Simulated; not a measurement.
Consider MnI2 (1T sheet).

The cell holds 3 atoms: 1 Mn and 2 I. Cell: a = 3.780 Å, b = 3.780 Å, c = 30.583 Å, α = 90.0°, β = 90.0°, γ = 120.0°. Vacuum lies along c.

```xyz
3
Lattice="0.0000 2.6729 2.6729 2.6729 -2.6729 0.0000 17.6570 17.6570 -17.6570" Properties=species:S:1:pos:R:3
Mn    5.5978    5.5978   -5.5978
I     8.1809    5.5079   -5.5079
I     5.6877    5.6877   -3.0148
```

The structure was relaxed with LDA. The structure was generated from a model, not taken from a measurement. The runs that relaxed it are not among those shown. The program's search for lower electronic states was switched off, so nothing shows that the state found is the lowest. Spin-orbit coupling is left out unless a run names it. PAW set soft_2, made with PBE.

A constrained-RPA run (non-magnetic LDA; Mn d, bands v3 to c2, 6×6×1 mesh, medium accuracy) builds 5 functions on bands 2.6 eV wide, with 5.0 electrons in the window. The bare on-site interaction is 15.6 eV and the bare J 0.49 eV.

Q: Estimate U, U′ and J.

On the Mn d shell, U = 3.49 eV (22 % of the bare value), U′ = 2.72 eV, J = 0.37 eV.

The parent state is non-magnetic and the interaction static (zero frequency); U depends on the window and the orbitals, so it belongs to this model alone.

Measured cost: 8.2 min on 4 threads of Arm Neoverse V2, shared host (SCF and constrained RPA, LDA, MnI2, 3 atoms, k-mesh 6×6×1, cutoff 420 eV, screening k-mesh 6×6×1).

[Paths, hosts, dates, memory and timing lines, banners, echoed tables and standing remarks are left out of the program output.]

[Logs are printed without paths, hosts, clocks, repeated set-up lines and the standing remarks that a program may print on its own settings, such as how far it seeks lower states.]

[Runs of the session that timed out or met a known fault of the program may be left out.]

[Hosts, paths, dates, database ids (printed as entryN), source tags and the programs' standing remarks are cut or masked in the printed files.]
